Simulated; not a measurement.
# 2H-NbSTe bilayer (like faces together) in a perpendicular field, part 3 of 4

What dipole does a perpendicular field induce in the 2H-NbSTe bilayer (like faces together)? A positive field points along +c.

Plane-wave DFT, PBE-D4, built-in PAW.

So far. Step 6 (Atoms held, field 0.15 V/Å): The dipole is 0.107 e·Å. Step 7 (Single point, field 0.25 V/Å): The dipole is 0.178 e·Å.

### Step 8. Single point, field -0.25 V/Å

input.yaml

```yaml
crystal:
  lattice:
    - [3.4945476281, 0.0, 0.0]
    - [-1.7472738141, 3.0263670207, 0.0]
    - [0.0, 0.0, 27.614904585]
  atoms:
    - { symbol: Te, position: [0.3333333333, 0.6666666667, 0.3259109577], spin: 0.02 }
    - { symbol: Nb, position: [0.0, 0.0, 0.3971080449], spin: 0.25 }
    - { symbol: S, position: [0.3333333333, 0.6666666667, 0.4479366501], spin: 0.04 }
    - { symbol: Te, position: [0.6666666667, 0.3333333333, 0.6740890423], spin: 0.02 }
    - { symbol: Nb, position: [0.3333333333, 0.6666666667, 0.6029965232], spin: 0.25 }
    - { symbol: S, position: [0.6666666667, 0.3333333333, 0.5520545978], spin: 0.04 }
magnetization:
  spin_polarized: true
kpoints:
  mp_grid: { grid: [18, 18, 1] }
  band_path:
    path: [[0, 0, 0], [0.5, 0, 0], [0.33333333, 0.33333333, 0], [0, 0, 0]]
    npoints: 16
hamiltonian:
  xc: pbe
  dispersion: d4
scf:
  occupations: { method: fermi_dirac, width: 0.02585 }
  convergence: { dr2_threshold: 1.0e-10 }
efield:
  axis: 3
  dipole_correction: true
  ramp_position: 0.9667
  ramp_width: 0.0666
  amplitude: -0.25
output:
  dos: { projected: true, e_range: [-6, 5] }
  bader: true
  write_potential: true
  write_density: true
  volumetric_format: npy
  elf: true
```

Command:

```console
> dft run input.yaml --threads 4 --pin off --max-ram 12288MiB --backend cpu --events-out ev --progress --plain --runs-dir out
```

Numbers of over 12 decimals in the logs are rounded to 6 here.

Output:

```text
[...]
Crystal: 6 atoms, lattice volume = 292.049 Å³
Basis set: ecut = 420 eV, 5703 PW (Γ)
Bands: 43, of which v1, the nominal top of the filled ones, is band 35 counted from 1 (34 counted from 0)
Symmetry: 6 space group operations
k-points: 37 of 324 (time reversal used)
[...]
Starting moments: Σ|m| = 0.62 μB on 6 of 6 sites
[...]
--- Bader charges: 6 sites ---
  site symbol  charge [e]  shift [e]    m [muB]
     0     Te     -0.4676     0.0002     0.0604
     1     Nb      1.3565     0.0011     0.4691
     2      S     -0.8737     0.0009     0.1267
     3     Te     -0.4977     0.0002     0.0556
     4     Nb      1.3567     0.0011     0.4434
     5      S     -0.8742     0.0009     0.1150
  estimated error of the sums over rays = 5.2e-4 e
[key lines of the parts left out:]
SCF converged after 20 iterations
Magnetization: 1.2701 μB (35.6351 up, 34.3649 down)
Free energy (F): -24875.074929 eV
Fermi energy:    2.481865 eV
Dipole field:    D = -0.111224 V/Å  (p = -0.179512 e·Å, saw-weighted, corrected)
```

Wall time 80 s (4 threads of Arm Neoverse V1, shared host); peak memory 1.3 GiB.

The dipole is -0.180 e·Å.

### Step 9. Response, atoms held

This step: plane-wave DFT, PBE-D4, built-in PAW; response to a field along the normal, atoms held.

The dipoles give the slope, and the difference of two potentials shows where the field is screened.

This step gave:

```
equivalent conductor thickness p/(ε₀AE) : 12.24 Å
distance between the outer atoms        : 9.615 Å
```

The dipole of the cell by applied field:

```
applied field (V/Å)  dipole of the cell (e·Å)
             -0.250                    -0.180
             -0.030                   -0.0221
              0.000                   -6.0e-4
              0.030                    0.0209
              0.150                     0.107
              0.250                     0.178
```

The total moment stays at 1.27 μB for applied field from -0.25 to 0.25 V/Å.

Local field over the applied field, running mean. From the potentials at -0.03 and 0.03 V/Å; running mean over 2.5 Å. Local field over applied field against z:

```
z (Å)  local field over applied field
  4.5                           0.997
  5.0                           0.991
  5.5                           0.976
  6.0                           0.939
  6.5                           0.857
  7.0                           0.721
  7.5                           0.554
  8.0                           0.381
  8.5                           0.219
  9.0                           0.103
  9.5                          0.0546
 10.0                          0.0324
 10.5                          0.0180
 11.0                          0.0190
 11.5                          0.0191
 12.0                         0.00411
 12.5                        -0.00288
 13.0                        -0.00161
 13.5                        -0.00477
 14.0                        -0.00558
 14.5                        -0.00267
 15.0                        -0.00259
 15.5                          7.5e-5
 16.0                          0.0160
 16.5                          0.0194
 17.0                          0.0170
 17.5                          0.0271
 18.0                          0.0494
 18.5                          0.0858
 19.0                           0.187
 19.5                           0.342
 20.0                           0.514
 20.5                           0.684
 21.0                           0.831
 21.5                           0.925
 22.0                           0.971
 22.5                           0.989
 23.0                           0.996
```

The induced electron density oscillates, so the rows of the table below give means over windows of 1 Å about each position, cut where the curve ends. Its maxima inside the range that stand out by 2 % of the span (Å: e/Å³ per V/Å): 7.8: 0.00342, 10.9: 0.00154, 12.7: 1.7e-4, 16.1: 5.2e-4, 17.4: 9.3e-4. Its minima: 10.2: -9.3e-4, 11.5: -5.3e-4, 15.1: -1.5e-4, 16.7: -0.00154, 19.8: -0.00342.

Electrons, planar mean, per unit field. The induced electron density by z; means over each step:

z (Å), induced electron density (e/Å³ per V/Å) and a bar from the least value:
```
        5    0.00005 ################
        6    0.00035 ##################
        7    0.00184 ##########################
        8    0.00254 ##############################
        9    0.00073 ####################
       10   -0.00041 ##############
       11    0.00052 ###################
       12   -0.00013 ###############
       13    0.00008 #################
       14    0.00000 ################
       15   -0.00010 ################
       16    0.00007 ################
       17   -0.00010 ################
       18   -0.00014 ###############
       19   -0.00113 ##########
       20   -0.00294 
       21   -0.00105 ##########
       22   -0.00017 ###############
       23   -0.00002 ################
```

By hand: between -0.03 and 0.03 V/Å the dipole changes by 0.04293 e·Å, a slope of 0.7154 e·Å²/V. A perfect conductor of thickness t has p = ε₀AEt, so t = 180.95 × 0.7154 / 10.576 = 12.24 Å (e/ε₀ = 180.95 V·Å, A in Å²).

The induced dipole is that of a conductor 12.24 Å thick.

### Step 10. Field on, atoms free, field 0.1 V/Å

This step: plane-wave DFT, PBE-D4, built-in PAW.

Now the atoms may follow the field. A weak field makes forces of meV/Å to tens of meV/Å, so the force tolerance is set well below the usual one.

input.yaml: that of step 8 with these lines changed.

```diff
@@ -15,6 +15,3 @@
 kpoints:
-  mp_grid: { grid: [18, 18, 1] }
-  band_path:
-    path: [[0, 0, 0], [0.5, 0, 0], [0.33333333, 0.33333333, 0], [0, 0, 0]]
-    npoints: 16
+  mp_grid: { grid: [12, 12, 1] }
 hamiltonian:
@@ -30,6 +27,7 @@
   ramp_width: 0.0666
-  amplitude: -0.25
+  amplitude: 0.1
+relax:
+  f_tol: 0.001
+  max_steps: 60
 output:
-  dos: { projected: true, e_range: [-6, 5] }
-  bader: true
   write_potential: true
@@ -37,2 +35 @@
   volumetric_format: npy
-  elf: true
```

Output:

```text
[...]
Crystal: 6 atoms, lattice volume = 292.049 Å³
Basis set: ecut = 420 eV, 5703 PW (Γ), exchange–correlation on 48×48×384 points (8 copies of the dense FFT grid, shifted against one another)
Bands: 43, of which v1, the nominal top of the filled ones, is band 35 counted from 1 (34 counted from 0)
Symmetry: 6 space group operations
k-points: 19 of 144 (time reversal used)
[...]
Starting moments: Σ|m| = 0.62 μB on 6 of 6 sites
[...]
SCF iter   1: F=—  HF=-24874.018389 eV  |F-HF|=—  |Δ(HF+E_count)|=         —  Δρ=1.61e-2 (↑1.61e-2 ↓1.55e-2)  dr2=4.53e0  dr2_m=2.89e-3  M=0.549 μB ∫|m|=0.554 μB  β_m=1.00  ethr=3.10e-3  p=0.072 e·Å  D=4.48e-2 V/Å  ΔV_dip=-1.24 eV  dr2_dipole=3.66e-3  V_vac-E_F(+/−)=6.37/5.10 eV  ⟨swp⟩=11.6  Hψ=7763  notcnv=0
[...]
SCF iter  21: F=-24875.056554 eV  HF=-24875.056554 eV  |F-HF|=3.97e-10  |Δ(HF+E_count)|=  1.89e-10  Δρ=1.50e-7 (↑1.50e-7 ↓1.29e-7)  dr2=1.27e-11  dr2_m=4.80e-11  M=1.281 μB ∫|m|=1.310 μB  ethr=1.00e-12  p=0.071 e·Å  D=4.41e-2 V/Å  ΔV_dip=-1.22 eV  dr2_dipole=1.98e-13  V_vac-E_F(+/−)=5.48/4.19 eV  ⟨swp⟩=5.6  Hψ=7477  notcnv=0
SCF 1 converged in 21 iterations: F = -24875.056554 eV  dr2 = 1.27e-11
[...]
relax step   1: F+E_penalty+E_count = -24875.05655439 eV  Δ(F+E_penalty+E_count) = +0.000e0 eV  max|allowed force component| = 2.933e-2 eV/Å  Δτ_max = 0.0000 Å  (21 SCF iters, accepted)
[...]
SCF iter  12: F=-24875.056433 eV  HF=-24875.056433 eV  |F-HF|=1.55e-9  |Δ(HF+E_count)|=   2.46e-9  Δρ=1.15e-7 (↑9.96e-8 ↓1.15e-7)  dr2=5.66e-11  dr2_m=1.66e-11  M=1.286 μB ∫|m|=1.316 μB  ethr=1.00e-12  p=0.072 e·Å  D=4.45e-2 V/Å  ΔV_dip=-1.23 eV  dr2_dipole=2.03e-12  V_vac-E_F(+/−)=5.47/4.19 eV  ⟨swp⟩=5.7  Hψ=8118  notcnv=0
SCF 2 converged in 12 iterations: F = -24875.056433 eV  dr2 = 5.66e-11
relax step   2: F+E_penalty+E_count = -24875.05643319 eV  Δ(F+E_penalty+E_count) = +1.212e-4 eV  max|allowed force component| = 5.807e-2 eV/Å  Δτ_max = 0.0104 Å  (12 SCF iters, rejected (line search))
SCF iter   1: F=—  HF=-24875.056414 eV  |F-HF|=—  |Δ(HF+E_count)|=         —  Δρ=7.51e-5 (↑7.33e-5 ↓7.51e-5)  dr2=4.71e-5  dr2_m=9.55e-7  M=1.284 μB ∫|m|=1.314 μB  β_m=1.00  ethr=8.25e-7  p=0.072 e·Å  D=4.45e-2 V/Å  ΔV_dip=-1.23 eV  dr2_dipole=2.80e-6  V_vac-E_F(+/−)=5.47/4.19 eV  ⟨swp⟩=3.2  Hψ=3928  notcnv=0  defer=91
[...]
SCF iter  12: F=-24875.056597 eV  HF=-24875.056597 eV  |F-HF|=6.18e-10  |Δ(HF+E_count)|=  7.13e-10  Δρ=6.73e-8 (↑6.37e-8 ↓6.73e-8)  dr2=1.64e-11  dr2_m=7.27e-12  M=1.283 μB ∫|m|=1.312 μB  ethr=1.00e-12  p=0.071 e·Å  D=4.42e-2 V/Å  ΔV_dip=-1.22 eV  dr2_dipole=1.22e-12  V_vac-E_F(+/−)=5.48/4.19 eV  ⟨swp⟩=5.8  Hψ=7671  notcnv=0
SCF 3 converged in 12 iterations: F = -24875.056597 eV  dr2 = 1.64e-11
relax step   3: F+E_penalty+E_count = -24875.05659733 eV  Δ(F+E_penalty+E_count) = -4.295e-5 eV  max|allowed force component| = 1.150e-3 eV/Å  Δτ_max = 0.0046 Å  (12 SCF iters, accepted)
SCF iter   1: F=—  HF=-24875.056443 eV  |F-HF|=—  |Δ(HF+E_count)|=         —  Δρ=2.75e-5 (↑2.28e-5 ↓2.75e-5)  dr2=5.25e-6  dr2_m=1.20e-7  M=1.283 μB ∫|m|=1.312 μB  β_m=1.00  ethr=4.47e-8  p=0.071 e·Å  D=4.42e-2 V/Å  ΔV_dip=-1.22 eV  dr2_dipole=3.74e-9  V_vac-E_F(+/−)=5.48/4.19 eV  ⟨swp⟩=3.3  Hψ=3523  notcnv=0  defer=91
[...]
SCF iter   8: F=-24875.056598 eV  HF=-24875.056598 eV  |F-HF|=5.68e-10  |Δ(HF+E_count)|=  9.75e-10  Δρ=9.70e-8 (↑9.70e-8 ↓9.09e-8)  dr2=3.01e-11  dr2_m=1.97e-11  M=1.283 μB ∫|m|=1.312 μB  ethr=1.00e-12  p=0.071 e·Å  D=4.42e-2 V/Å  ΔV_dip=-1.22 eV  dr2_dipole=2.21e-12  V_vac-E_F(+/−)=5.48/4.19 eV  ⟨swp⟩=5.6  Hψ=7887  notcnv=0
SCF 4 converged in 8 iterations: F = -24875.056598 eV  dr2 = 3.01e-11
relax step   4: F+E_penalty+E_count = -24875.05659811 eV  Δ(F+E_penalty+E_count) = -7.752e-7 eV  max|allowed force component| = 7.709e-4 eV/Å  Δτ_max = 0.0008 Å  (8 SCF iters, accepted)
[...]
the band table was solved once a step of the walk had ended and its energy, with any forces and stress, was formed, with the checks that follow a solve (8998 applications of the Hamiltonian). They found nothing against the state; the energy, forces and stress were not computed again (output.eigenvalues in the input reference)
[...]
an SCF from ferrimagnetic starting moments (0.02, -0.37, 0.04, 0.02, 0.39, 0.04 Bohr magnetons, atom by atom) was not made, so that it is not known whether that order lies lower: the deck asks for what bars it, or types moments that do (magnetization.spin_polarized, in the input reference, names some of the keys), or the run goes by scf.lower_state_search: light, the default, which as a rule tries one only behind a c [...]
SCF converged after 8 iterations
Stability not checked: this state was not tested for a lower state beside it, because the mixer in use, unlike msr1, does not test its closes by its own steps (another_mixer; see scf.mixing.algorithm and scf.lower_state_search)
Magnetization: 1.2828 μB (35.6414 up, 34.3586 down)
Absolute magnetization: 1.3127 μB (∫|ρ↑−ρ↓|, with the PAW one-centre terms)
[...]
Per-site moments (μB) at R_I (Å): [(0.019458, 1.162244), (0.290048, 1.013776), (0.045461, 1.013776), (0.018586, 1.162010), (0.303359, 1.014544), (0.046064, 1.014544)]
Free energy (F): -24875.056598 eV
[...]
Internal energy: -24875.047148 eV  (E = F + TS)
E sigma→0 (E₀):  -24875.051873 eV
Entropy (-TS):   -0.009450 eV (-1.575 meV/atom)
Fermi energy:    2.489416 eV
Dipole field:    D = 0.044234 V/Å  (p = 0.071392 e·Å, saw-weighted, corrected)
Work function:   not extracted (applied field tilts the vacuum); planar V_es + V_field profile in the machine report
[...]
--- Forces (eV/Å), atoms counted from 1 ---
  atom   1  Te    -0.00000000    -0.00000000     0.00015290
  atom   2  Nb     0.00000000    -0.00000000    -0.00077100
  atom   3  S     -0.00000000    -0.00000000     0.00075927
  atom   4  Te    -0.00000000    -0.00000000    -0.00008466
  atom   5  Nb    -0.00000000    -0.00000000     0.00056046
  atom   6  S     -0.00000000    -0.00000000    -0.00061785
  max |Σ_I F_I| component: 8.83e-7 eV/Å
--- Band table (eV; the first three rows and the last of 38) ---
  k-point 0 ↑: bands = [... 31 lower, 1.9058, 1.9245, 1.9245, 2.8934, 3.8096, 5.1447, 5.1447, 5.3071, ... 4 higher]
  k-point 1 ↑: bands = [... 31 lower, 1.7493, 1.8245, 1.8454, 2.8659, 3.4890, 5.1281, 5.1526, 5.2182, ... 4 higher]
  k-point 2 ↑: bands = [... 31 lower, 1.3089, 1.6880, 1.7043, 2.6637, 2.8593, 4.5036, 4.5641, 5.0772, ... 4 higher]
  k-point 18 ↓: bands = [... 31 lower, -0.2664, 0.8813, 0.9068, 2.8560, 2.8841, 4.2425, 4.2843, 5.4222, ... 4 higher]
--- Relaxed structure (4 steps of the walk, 3 accepted, 0 SCFs on fresh bases) ---
  F+E_penalty+E_count = -24875.05659811 eV   max|allowed force component| = 7.709e-4 eV/Å
  atoms:
    - { symbol: Te, position: [0.333333, 0.666667, 0.325821] }
    - { symbol: Nb, position: [-1.850371707681668e-17, -3.392348130790114e-17, 0.397041] }
    - { symbol: S, position: [0.333333, 0.666667, 0.447859] }
    - { symbol: Te, position: [0.666667, 0.333333, 0.674231] }
    - { symbol: Nb, position: [0.333333, 0.666667, 0.603040] }
    - { symbol: S, position: [0.666667, 0.333333, 0.552104] }
```

Wall time 66 s (4 threads); peak memory 0.85 GiB; 4.2 min of CPU time.

No atom moved by 0.005 Å in the relaxation.

This step gave:

| Property | Result |
| --- | --- |
| energy at zero smearing | -24875.0519 eV |
| total moment | 1.283 μB |
| site moments | 0.01946, 0.2900, 0.04546, 0.01859, 0.3034, 0.04606 μB |
| dipole along the normal | 0.07139 e·Å |

The relaxation took 4 steps and lowered the energy by 4.4e-5 eV; the largest force on the free atoms ends at 7.7e-4 eV/Å.

The dipole is 0.0714 e·Å.

### Step 11. Field on, atoms free, field -0.1 V/Å

The opposite sign, again from the field-free geometry; the difference of the two cancels what relaxes without a field.

input.yaml: that of step 10 with these lines changed.

```diff
@@ -27,3 +27,3 @@
   ramp_width: 0.0666
-  amplitude: 0.1
+  amplitude: -0.1
 relax:
```

Output:

```text
[...]
Crystal: 6 atoms, lattice volume = 292.049 Å³
Basis set: ecut = 420 eV, 5703 PW (Γ), exchange–correlation on 48×48×384 points (8 copies of the dense FFT grid, shifted against one another)
Bands: 43, of which v1, the nominal top of the filled ones, is band 35 counted from 1 (34 counted from 0)
Symmetry: 6 space group operations
[...]
atoms:
    - { symbol: Te, position: [0.333333, 0.666667, 0.325782] }
    - { symbol: Nb, position: [-1.8503717076816675e-17, -3.392348130790114e-17, 0.397063] }
    - { symbol: S, position: [0.333333, 0.666667, 0.447875] }
    - { symbol: Te, position: [0.666667, 0.333333, 0.674193] }
    - { symbol: Nb, position: [0.333333, 0.666667, 0.603065] }
    - { symbol: S, position: [0.666667, 0.333333, 0.552118] }
[key lines of the parts left out:]
SCF converged after 8 iterations
Magnetization: 1.2832 μB (35.6416 up, 34.3584 down)
Free energy (F): -24875.056661 eV
Fermi energy:    2.489402 eV
Dipole field:    D = -0.044621 V/Å  (p = -0.072016 e·Å, saw-weighted, corrected)
```

Wall time 84 s (4 threads); peak memory 0.85 GiB; 5.4 min of CPU time.

Hardly anything moved in the relaxation; the energy changed by under 0.2 meV an atom.

This step gave:

* site moments: 0.02001, 0.2947, 0.04614, 0.01805, 0.2989, 0.04544 μB
* dipole along the normal: -0.07202 e·Å

The relaxation took 5 steps and lowered the energy by 3.7e-5 eV; the largest force on the free atoms ends at 7.9e-5 eV/Å.

The dipole is -0.0720 e·Å.

### Step 12. Response, atoms relaxed

This step: plane-wave DFT, PBE-D4, built-in PAW; response to a field along the normal, atoms relaxed.

The same analysis on the two relaxed runs holds the ionic part too; their mesh is coarser, so small differences from the held value can come from that.

Numbers from this step:

* equivalent conductor thickness p/(ε₀AE): 12.27 Å
* distance between the outer atoms: 9.621 Å

Dipole of the cell against applied field:

```
applied field (V/Å)  dipole of the cell (e·Å)
            -0.1000                   -0.0720
             0.1000                    0.0714
```

The total moment stays at 1.28 μB for applied field from -0.1 to 0.1 V/Å.

Local field over the applied field, running mean. From the potentials at -0.1 and 0.1 V/Å; running mean over 2.5 Å. Table of local field over applied field by z:

z (Å), local field over applied field and a bar from the least value:
```
      4.5      0.997 ##############################
      5.0      0.992 ##############################
      5.5      0.977 #############################
      6.0      0.941 ############################
      6.5      0.869 ##########################
      7.0      0.735 ######################
      7.5      0.531 ################
      8.0      0.391 ############
      8.5      0.187 ######
      9.0      0.051 ##
      9.5      0.018 #
     10.0      0.066 ###
     10.5      0.011 #
     11.0      0.048 ##
     11.5      0.064 ###
     12.0      0.028 ##
     12.5     -0.019 
     13.0     -0.018 
     13.5     -0.022 
     14.0     -0.023 
     14.5     -0.023 
     15.0     -0.027 
     15.5      0.015 #
     16.0      0.064 ###
     16.5      0.060 ###
     17.0      0.015 #
     17.5      0.063 ###
     18.0      0.033 ##
     18.5      0.029 ##
     19.0      0.143 #####
     19.5      0.349 ###########
     20.0      0.497 ###############
     20.5      0.686 #####################
     21.0      0.847 ##########################
     21.5      0.928 ############################
     22.0      0.971 #############################
     22.5      0.989 ##############################
     23.0      0.996 ##############################
```

The induced electron density oscillates, so the rows of the table below give means over windows of 1 Å about each position, cut where the curve ends. Its maxima inside the range that stand out by 2 % of the span (Å: e/Å³ per V/Å): 7.6: 0.00251, 9.3: 0.0130, 10.5: 0.00398, 12.5: -1.5e-4, 14.5: 7.8e-4, 16.1: 0.00424, 17.7: -0.00265, 19.0: 0.0108. Its minima: 8.6: -0.0114, 10.1: 0.00254, 11.5: -0.00358, 13.1: -8.8e-4, 15.1: 1.8e-4, 17.1: -0.00447, 18.3: -0.0125, 20.0: -0.00255.

Electrons, planar mean, per unit field. Induced electron density against z; means over each step:

z (Å), induced electron density (e/Å³ per V/Å) and a bar from the least value:
```
        5     0.0000 ##################
        6     0.0003 ###################
        7     0.0016 ######################
        8    -0.0005 #################
        9     0.0009 ####################
       10     0.0043 #############################
       11     0.0008 ####################
       12    -0.0012 ###############
       13    -0.0006 #################
       14     0.0002 ###################
       15     0.0005 ###################
       16     0.0022 ########################
       17    -0.0031 ##########
       18    -0.0070 
       19     0.0046 ##############################
       20    -0.0020 #############
       21    -0.0010 ################
       22    -0.0002 ##################
       23     0.0000 ##################
```

The induced dipole is that of a conductor 12.27 Å thick.

(Continued in part 4 of 4.)

[Logs are printed without paths, hosts, clocks, repeated set-up lines and the standing remarks that a program may print on its own settings, such as how far it seeks lower states.]

[Hosts, paths, dates, database ids (printed as entryN), source tags and the programs' standing remarks are cut or masked in the printed files.]

[Maps of the electrostatic potential energy from the program leave out the sawtooth potential of an applied field or a dipole correction, so their vacuum need not be flat; planar profiles and work functions include it.]
